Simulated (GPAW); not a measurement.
```
Work function of 1T-IrO2 monolayer at several levels
1.0
     3.10759    0.00000    0.00000
    -1.55379    2.69125    0.00000
     0.00000    0.00000   17.83780
O Ir
2 1
Direct
  0.66666 0.33333 0.44849
  0.33333 0.66667 0.55151
  0.00000 0.00000 0.50000
# method: GPAW, PAW setups; slab in vacuum (and 2 further levels or steps)
# program: GPAW 26.7.0
# settings of one run: mode pw, cutoff 500 eV, PBE, k mesh (12, 12), fermi-dirac smearing, smearing width 0.05 eV, nbands 160, dipole on, probe 5.8 Å, vac 8 Å
# cost: 10 runs, 12 min in all on 1 thread of Arm Neoverse V2, shared host (the runs of this entry)
# notes: This run has no spin polarisation, although Ir can carry a moment. The cell holds an odd number of electrons, so without spin polarisation it must come out metallic and without a moment, whatever its true state. The layer’s cell and atoms come from the relaxation; spin-orbit coupling and temperature are left out.
# work function, upper and lower face: 6.332 and 6.323 eV
# dipole along the normal: -3.9e-4 e Å
```

[Logs are printed without paths, hosts, clocks, repeated set-up lines and the standing remarks that a program may print on its own settings, such as how far it seeks lower states.]

[Hosts, paths, dates, database ids (printed as entryN), source tags and the programs' standing remarks are cut or masked in the printed files.]
